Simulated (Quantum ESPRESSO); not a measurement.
# BaZrO3 (Pm-3m): modes at Γ and the response to a field, part 3 of 4

Aim: the zone-centre modes of BaZrO3 (Pm-3m).

Quantum ESPRESSO 7.5; DFT LDA, scalar-relativistic, plane waves, GBRV ultrasoft pseudopotentials.

So far. Step 6 (Modes with the sum rule): The rule also moves an optical mode by 0.5 cm⁻¹. Step 7 (Modes along a direction of q (1 0 0)): The field moves 3 modes; the highest of them now lies at 711 cm⁻¹, where the highest that moved away lay at 523.

## (8) Self-consistent run for the response, volume × 0.94

Bonds stiffen under compression, so frequencies follow the volume; the atoms are not relaxed anew.

scf.in

```
 &control
    calculation='scf',
    prefix='x',
    outdir='./tmp',
    pseudo_dir='./pseudo',
    tprnfor=.true.,
    tstress=.true.,
 /
 &system
    ibrav=0,
    nat=5,
    ntyp=3,
    ecutwfc=55.0,
    ecutrho=440.0,
    occupations='fixed',
    nbnd=22,
 /
 &electrons
    conv_thr=1.0d-12,
    mixing_beta=0.7,
    electron_maxstep=100,
 /
ATOMIC_SPECIES
 Ba    137.3270  Ba.upf
 Zr     91.2240  Zr.upf
 O      15.9990  O.upf
CELL_PARAMETERS angstrom
     4.068872722    0.000000000    0.000000000
     0.000000000    4.068872722    0.000000000
     0.000000000    0.000000000    4.068872722
ATOMIC_POSITIONS crystal
 Ba     0.000000000   0.000000000   0.000000000
 Zr     0.500000000   0.500000000   0.500000000
 O      0.000000000   0.500000000   0.500000000
 O      0.500000000   0.000000000   0.500000000
 O      0.500000000   0.500000000   0.000000000
K_POINTS automatic
 6 6 6 0 0 0
```

On the command line:

```
> OMP_NUM_THREADS=1 mpirun -n 4 pw.x -nk 4 -in scf.in > scf.out
```

The log of the run:

```text
[banners, grids, parts of the stress and lines that vanish by symmetry left out]
[banner, memory and clock lines left out]
Program PWSCF v.7.5

[...]
kinetic-energy cutoff     =      55.0000  Ry
     charge density cutoff     =     440.0000  Ry
     scf convergence threshold =      1.0E-12
[...]
Exchange-correlation= SLA  PZ   NOGX NOGC
                           (   1   1   0   0   0   0   0)
[...]
48 Sym. Ops., with inversion, found
[...]
number of k points=    20
[...]
End of self-consistent calculation
[...]
highest occupied, lowest unoccupied level (ev):    10.7967   14.0958
!    total energy              =    -267.31428866 Ry
[...]
convergence has been achieved in  16 iterations
[...]
atom    1 type  1   force =     0.00000000    0.00000000    0.00000000
     atom    2 type  2   force =     0.00000000    0.00000000    0.00000000
     atom    3 type  3   force =     0.00000000    0.00000000    0.00000000
     atom    4 type  3   force =     0.00000000    0.00000000    0.00000000
     atom    5 type  3   force =     0.00000000    0.00000000    0.00000000
     Total force =     0.000000     Total SCF correction =     0.000000
[...]
total   stress  (Ry/bohr**3)                   (kbar)     P=      122.76
[...]
XML data file, charge density, pseudopotentials, collected wavefunctions
```

It took 16 s on 4 MPI ranks of AMD EPYC 9R14 (Zen 4), shared host; 62 s of CPU time.

Read from the output:

| Quantity | Value |
| --- | --- |
| volume per atom | 13.47 Å³ |
| pressure | 12.28 GPa |
| gap on the k-mesh | 3.299 eV |

## (9) Linear response at Γ, volume × 0.94

It starts from a fresh copy of the ground state of step 8.

ph.in

```
phonons
 &inputph
    prefix='x',
    outdir='./tmp',
    fildyn='s.dyn',
    tr2_ph=1.0d-18,
    epsil=.true.,
 /
0.000000000000 0.000000000000 0.000000000000
```

On the command line:

```
> OMP_NUM_THREADS=1 mpirun -n 4 ph.x -nk 4 -in ph.in > ph.out
```

The log of the run:

```text
[banners, grids, parts of the stress and lines that vanish by symmetry left out]
[banner, memory and clock lines left out]
Program PHONON v.7.5

     ./tmp/x.save/

     IMPORTANT: XC functional enforced from input :
     Exchange-correlation= PZ
                           (   1   1   0   0   0   0   0)
     Any further DFT definition will be discarded
     Please, verify this is what you really want

     G-vector sticks info

     negative rho (up, down):  1.544E-01 0.000E+00
     Reading collected, re-writing distributed wavefunctions in ./tmp/

     Number and degeneracy of irreps per q-point
       N         xq(1)         xq(2)         xq(3)   N irreps
       1   0.000000000   0.000000000   0.000000000       5
        3   3   3   3   3

     Calculation of q =    0.0000000   0.0000000   0.0000000

     phonons

     bravais-lattice index     =            0
     lattice parameter (alat)  =       7.6891  a.u.
     unit-cell volume          =     454.5890 (a.u.)^3
     number of atoms/cell      =            5
     number of atomic types    =            3
     kinetic-energy cut-off    =      55.0000  Ry
     charge density cut-off    =     440.0000  Ry
     convergence threshold     =      1.0E-18
     beta                      =       0.7000
     number of iterations used =            4
     Exchange-correlation= PZ
                           (   1   1   0   0   0   0   0)

     celldm(1)=    7.68906  celldm(2)=    0.00000  celldm(3)=    0.00000
     celldm(4)=    0.00000  celldm(5)=    0.00000  celldm(6)=    0.00000

     crystal axes: (cart. coord. in units of alat)
               a(1) = (  1.0000  0.0000  0.0000 )
               a(2) = (  0.0000  1.0000  0.0000 )
               a(3) = (  0.0000  0.0000  1.0000 )

     reciprocal axes: (cart. coord. in units 2 pi/alat)
               b(1) = (  1.0000  0.0000  0.0000 )
               b(2) = (  0.0000  1.0000  0.0000 )
               b(3) = (  0.0000  0.0000  1.0000 )

     Atoms inside the unit cell:

     Cartesian axes

     site n.  atom      mass           positions (alat units)
        1  Ba    137.3270   tau(    1) = (    0.00000    0.00000    0.00000  )
        2  Zr     91.2240   tau(    2) = (    0.50000    0.50000    0.50000  )
        3  O      15.9990   tau(    3) = (    0.00000    0.50000    0.50000  )
        4  O      15.9990   tau(    4) = (    0.50000    0.00000    0.50000  )
        5  O      15.9990   tau(    5) = (    0.50000    0.50000    0.00000  )

     Computing dynamical matrix for
                    q = (   0.0000000   0.0000000   0.0000000 )

     49 Sym.Ops. (with q -> -q+G )

     G cutoff =  658.9294  (  70751 G-vectors)     FFT grid: ( 54, 54, 54)
     G cutoff =  329.4647  (  25173 G-vectors)  smooth grid: ( 40, 40, 40)
     number of k points=    20
                       cart. coord. in units 2pi/alat
        k(    1) = (   0.0000000   0.0000000   0.0000000), wk =   0.0092593
        k(    2) = (   0.0000000   0.0000000   0.1666667), wk =   0.0555556
        k(    3) = (   0.0000000   0.0000000   0.3333333), wk =   0.0555556
        [... further k-points left out ...]

     PseudoPot. # 1 for Ba read from file:
     ./pseudo/Ba.upf
     Pseudo is Ultrasoft + core correction, Zval = 10.0

     PseudoPot. # 2 for Zr read from file:
     ./pseudo/Zr.upf
     Pseudo is Ultrasoft + core correction, Zval = 12.0

     PseudoPot. # 3 for O  read from file:
     ./pseudo/O.upf
     Pseudo is Ultrasoft + core correction, Zval =  6.0

     Mode symmetry, O_h (m-3m)  point group:

     Electric field:
     Dielectric constant
     Born effective charges as d Force / d E

     Atomic displacements:
     There are    5 irreducible representations

     Representation     1      3 modes -  To be done

     Representation     2      3 modes -  To be done

     Representation     3      3 modes -  To be done

     Representation     4      3 modes -  To be done

     Representation     5      3 modes -  To be done

     Alpha used in Ewald sum =   2.8000

     negative rho (up, down):  1.544E-01 0.000E+00

     Electric Fields Calculation

      iter #   1   av.it.:   6.9
      thresh= 1.000E-02 alpha_mix =  0.700 |ddv_scf|^2 =  1.636E-08

      [... iterations left out ...]
      iter #   8   av.it.:  13.1
      thresh= 5.790E-10 alpha_mix =  0.700 |ddv_scf|^2 =  5.488E-19

     End of electric fields calculation

          Dielectric constant in cartesian axis

          (       4.945597432       0.000000000       0.000000000 )
          (       0.000000000       4.945597432       0.000000000 )
          (       0.000000000       0.000000000       4.945597432 )

          Effective charges (d Force / dE) in cartesian axis without acoustic sum rule applied (asr)

           atom    1  Ba    Mean Z*:        2.78762
      Ex  (        2.78762        0.00000        0.00000 )
      Ey  (        0.00000        2.78762        0.00000 )
      Ez  (        0.00000        0.00000        2.78762 )
           atom    2  Zr    Mean Z*:        6.12367
      Ex  (        6.12367        0.00000        0.00000 )
      Ey  (        0.00000        6.12367        0.00000 )
      Ez  (        0.00000        0.00000        6.12367 )
           atom    3  O     Mean Z*:       -2.97288
      Ex  (       -4.78486        0.00000        0.00000 )
      Ey  (        0.00000       -2.06689        0.00000 )
      Ez  (        0.00000        0.00000       -2.06689 )
           atom    4  O     Mean Z*:       -2.97288
      Ex  (       -2.06689        0.00000        0.00000 )
      Ey  (        0.00000       -4.78486        0.00000 )
      Ez  (        0.00000        0.00000       -2.06689 )
           atom    5  O     Mean Z*:       -2.97288
      Ex  (       -2.06689        0.00000        0.00000 )
      Ey  (        0.00000       -2.06689        0.00000 )
      Ez  (        0.00000        0.00000       -4.78486 )

          Effective charges Sum: Mean:       -0.00735
             -0.00735        0.00000        0.00000
              0.00000       -0.00735        0.00000
              0.00000        0.00000       -0.00735

          Effective charges (d Force / dE) in cartesian axis with asr applied:
           atom    1  Ba    Mean Z*:        2.78909
      E*x (        2.78909        0.00000        0.00000 )
      E*y (        0.00000        2.78909        0.00000 )
      E*z (        0.00000        0.00000        2.78909 )
           atom    2  Zr    Mean Z*:        6.12514
      E*x (        6.12514        0.00000        0.00000 )
      E*y (        0.00000        6.12514        0.00000 )
      E*z (        0.00000        0.00000        6.12514 )
           atom    3  O     Mean Z*:       -2.97141
      E*x (       -4.78339        0.00000        0.00000 )
      E*y (        0.00000       -2.06542        0.00000 )
      E*z (        0.00000        0.00000       -2.06542 )
           atom    4  O     Mean Z*:       -2.97141
      E*x (       -2.06542        0.00000        0.00000 )
      E*y (        0.00000       -4.78339        0.00000 )
      E*z (        0.00000        0.00000       -2.06542 )
           atom    5  O     Mean Z*:       -2.97141
      E*x (       -2.06542        0.00000        0.00000 )
      E*y (        0.00000       -2.06542        0.00000 )
      E*z (        0.00000        0.00000       -4.78339 )

     Representation #   1 modes #   1   2   3

     Self-consistent Calculation

      iter #   1   av.it.:   6.4
      thresh= 1.000E-02 alpha_mix =  0.700 |ddv_scf|^2 =  3.485E-07

      [... iterations left out ...]
      iter #   8   av.it.:  12.9
      thresh= 4.250E-10 alpha_mix =  0.700 |ddv_scf|^2 =  1.831E-19

     End of self-consistent calculation

     Convergence has been achieved

     Representation #   2 modes #   4   5   6

     Self-consistent Calculation

      iter #   1   av.it.:   7.0
      thresh= 1.000E-02 alpha_mix =  0.700 |ddv_scf|^2 =  6.336E-07

      [... iterations left out ...]
      iter #   9   av.it.:  12.8
      thresh= 1.402E-10 alpha_mix =  0.700 |ddv_scf|^2 =  1.130E-20

     End of self-consistent calculation

     Convergence has been achieved

     Representation #   3 modes #   7   8   9

     Self-consistent Calculation

      iter #   1   av.it.:   5.7
      thresh= 1.000E-02 alpha_mix =  0.700 |ddv_scf|^2 =  1.565E-07

      [... iterations left out ...]
      iter #   8   av.it.:  13.1
      thresh= 3.880E-10 alpha_mix =  0.700 |ddv_scf|^2 =  3.287E-19

     End of self-consistent calculation

     Convergence has been achieved

     Representation #   4 modes #  10  11  12

     Self-consistent Calculation

      iter #   1   av.it.:   6.5
      thresh= 1.000E-02 alpha_mix =  0.700 |ddv_scf|^2 =  3.985E-07

      [... iterations left out ...]
      iter #   8   av.it.:  13.1
      thresh= 2.522E-10 alpha_mix =  0.700 |ddv_scf|^2 =  8.757E-20

     End of self-consistent calculation

     Convergence has been achieved

     Representation #   5 modes #  13  14  15

     Self-consistent Calculation

      iter #   1   av.it.:   6.2
      thresh= 1.000E-02 alpha_mix =  0.700 |ddv_scf|^2 =  1.390E-07

      [... iterations left out ...]
      iter #   7   av.it.:  13.6
      thresh= 1.170E-10 alpha_mix =  0.700 |ddv_scf|^2 =  6.393E-21

     End of self-consistent calculation

     Convergence has been achieved

     Number of q in the star =    1
     List of q in the star:
          1   0.000000000   0.000000000   0.000000000

          Dielectric constant in cartesian axis

          (       4.945597432       0.000000000       0.000000000 )
          (       0.000000000       4.945597432       0.000000000 )
          (       0.000000000       0.000000000       4.945597432 )

          Effective charges (d Force / dE) in cartesian axis without acoustic sum rule applied (asr)

           atom    1  Ba    Mean Z*:        2.78762
      Ex  (        2.78762        0.00000        0.00000 )
      Ey  (        0.00000        2.78762        0.00000 )
      Ez  (        0.00000        0.00000        2.78762 )
           atom    2  Zr    Mean Z*:        6.12367
      Ex  (        6.12367        0.00000        0.00000 )
      Ey  (        0.00000        6.12367        0.00000 )
      Ez  (        0.00000        0.00000        6.12367 )
           atom    3  O     Mean Z*:       -2.97288
      Ex  (       -4.78486        0.00000        0.00000 )
      Ey  (        0.00000       -2.06689        0.00000 )
      Ez  (        0.00000        0.00000       -2.06689 )
           atom    4  O     Mean Z*:       -2.97288
      Ex  (       -2.06689        0.00000        0.00000 )
      Ey  (        0.00000       -4.78486        0.00000 )
      Ez  (        0.00000        0.00000       -2.06689 )
           atom    5  O     Mean Z*:       -2.97288
      Ex  (       -2.06689        0.00000        0.00000 )
      Ey  (        0.00000       -2.06689        0.00000 )
      Ez  (        0.00000        0.00000       -4.78486 )

          Effective charges Sum: Mean:       -0.00735
             -0.00735        0.00000        0.00000
              0.00000       -0.00735        0.00000
              0.00000        0.00000       -0.00735

          Effective charges (d Force / dE) in cartesian axis with asr applied:
           atom    1  Ba    Mean Z*:        2.78909
      E*x (        2.78909        0.00000        0.00000 )
      E*y (        0.00000        2.78909        0.00000 )
      E*z (        0.00000        0.00000        2.78909 )
           atom    2  Zr    Mean Z*:        6.12514
      E*x (        6.12514        0.00000        0.00000 )
      E*y (        0.00000        6.12514        0.00000 )
      E*z (        0.00000        0.00000        6.12514 )
           atom    3  O     Mean Z*:       -2.97141
      E*x (       -4.78339        0.00000        0.00000 )
      E*y (        0.00000       -2.06542        0.00000 )
      E*z (        0.00000        0.00000       -2.06542 )
           atom    4  O     Mean Z*:       -2.97141
      E*x (       -2.06542        0.00000        0.00000 )
      E*y (        0.00000       -4.78339        0.00000 )
      E*z (        0.00000        0.00000       -2.06542 )
           atom    5  O     Mean Z*:       -2.97141
      E*x (       -2.06542        0.00000        0.00000 )
      E*y (        0.00000       -2.06542        0.00000 )
      E*z (        0.00000        0.00000       -4.78339 )

     Diagonalizing the dynamical matrix

     q = (    0.000000000   0.000000000   0.000000000 )

 **************************************************************************
     freq (    1) =      -0.257181 [THz] =      -8.578627 [cm-1]
     freq (    2) =      -0.257181 [THz] =      -8.578627 [cm-1]
     freq (    3) =      -0.257181 [THz] =      -8.578627 [cm-1]
     freq (    4) =       3.738875 [THz] =     124.715431 [cm-1]
     freq (    5) =       3.738875 [THz] =     124.715431 [cm-1]
     freq (    6) =       3.738875 [THz] =     124.715431 [cm-1]
     freq (    7) =       4.607981 [THz] =     153.705705 [cm-1]
     freq (    8) =       4.607981 [THz] =     153.705705 [cm-1]
     freq (    9) =       4.607981 [THz] =     153.705705 [cm-1]
     freq (   10) =       5.501916 [THz] =     183.524178 [cm-1]
     freq (   11) =       5.501916 [THz] =     183.524178 [cm-1]
     freq (   12) =       5.501916 [THz] =     183.524178 [cm-1]
     freq (   13) =      18.286542 [THz] =     609.973383 [cm-1]
     freq (   14) =      18.286542 [THz] =     609.973383 [cm-1]
     freq (   15) =      18.286542 [THz] =     609.973383 [cm-1]
 **************************************************************************

     Mode symmetry, O_h (m-3m)  point group:

     freq (   1-   3) =         -8.6  [cm-1]   --> T_1u G_15  G_4- I
     freq (   4-   6) =        124.7  [cm-1]   --> T_1u G_15  G_4- I
     freq (   7-   9) =        153.7  [cm-1]   --> T_2u G_25  G_5-
     freq (  10-  12) =        183.5  [cm-1]   --> T_1u G_15  G_4- I
     freq (  13-  15) =        610.0  [cm-1]   --> T_1u G_15  G_4- I
```

It took 4.8 min on 4 MPI ranks; 19 min of CPU time.

This step gave:

- miss of the charge sum rule: 0.007350 e
- largest acoustic frequency at the zone centre before the sum rule: -8.58 cm⁻¹
- highest optical zone-centre mode (no LO-TO term): 610.0 cm⁻¹
- lowest optical zone-centre mode: 124.7 cm⁻¹
- mean high-frequency dielectric constant: 4.946
- largest Born charge in size (third of the trace): 6.124 e

Born charge (rows field, columns displacement), before the sum rule (e), principal values of the symmetric part by kind of site:

```tsv
atom	atoms with these values	low	middle	high	mean
Ba1	1	2.79	2.79	2.79	2.79
Zr2	1	6.12	6.12	6.12	6.12
O3	3	-4.78	-2.07	-2.07	-2.97
```

In full for O3:

```
-4.78  0.00  0.00
 0.00 -2.07  0.00
 0.00  0.00 -2.07
```

High-frequency dielectric tensor:

```
4.95 0.00 0.00
0.00 4.95 0.00
0.00 0.00 4.95
```

The highest optical mode without the LO-TO term lies at 610.0 cm⁻¹, and the lowest at 124.7 cm⁻¹.

## (10) Self-consistent run for the response, volume × 0.97

scf.in: that of step 8 with these lines changed.

```diff
@@ -27,5 +27,5 @@
 CELL_PARAMETERS angstrom
-     4.068872722    0.000000000    0.000000000
-     0.000000000    4.068872722    0.000000000
-     0.000000000    0.000000000    4.068872722
+     4.111706109    0.000000000    0.000000000
+     0.000000000    4.111706109    0.000000000
+     0.000000000    0.000000000    4.111706109
 ATOMIC_POSITIONS crystal
```

On the command line:

```
> OMP_NUM_THREADS=1 mpirun -n 4 pw.x -nk 4 -in scf.in > scf.out
```

The log of the run:

```text
[banners, grids, parts of the stress and lines that vanish by symmetry left out]
[banner, memory and clock lines left out]
Program PWSCF v.7.5

[...]
kinetic-energy cutoff     =      55.0000  Ry
     charge density cutoff     =     440.0000  Ry
     scf convergence threshold =      1.0E-12
[...]
Exchange-correlation= SLA  PZ   NOGX NOGC
                           (   1   1   0   0   0   0   0)
[...]
48 Sym. Ops., with inversion, found
[...]
number of k points=    20
[...]
End of self-consistent calculation
[...]
highest occupied, lowest unoccupied level (ev):    10.3475   13.5866
!    total energy              =    -267.32319012 Ry
[...]
convergence has been achieved in  15 iterations
[...]
atom    1 type  1   force =     0.00000000    0.00000000    0.00000000
     atom    2 type  2   force =     0.00000000    0.00000000    0.00000000
     atom    3 type  3   force =     0.00000000    0.00000000    0.00000000
     atom    4 type  3   force =     0.00000000    0.00000000    0.00000000
     atom    5 type  3   force =     0.00000000    0.00000000    0.00000000
     Total force =     0.000000     Total SCF correction =     0.000000
[...]
total   stress  (Ry/bohr**3)                   (kbar)     P=       55.62
[...]
XML data file, charge density, pseudopotentials, collected wavefunctions
```

Elapsed: 15 s, on 4 MPI ranks.

Read from the output:

```yaml
volume_per_atom: 13.90 Å³
pressure: 5.562 GPa
gap_on_the_k_mesh: 3.239 eV
```

(Continued in part 4 of 4.)

[Host names and launcher messages were left out of these logs when they were recorded.]

[Logs are printed without paths, hosts, clocks, repeated set-up lines and the standing remarks that a program may print on its own settings, such as how far it seeks lower states.]

[Hosts, paths, dates, database ids (printed as entryN), source tags and the programs' standing remarks are cut or masked in the printed files.]
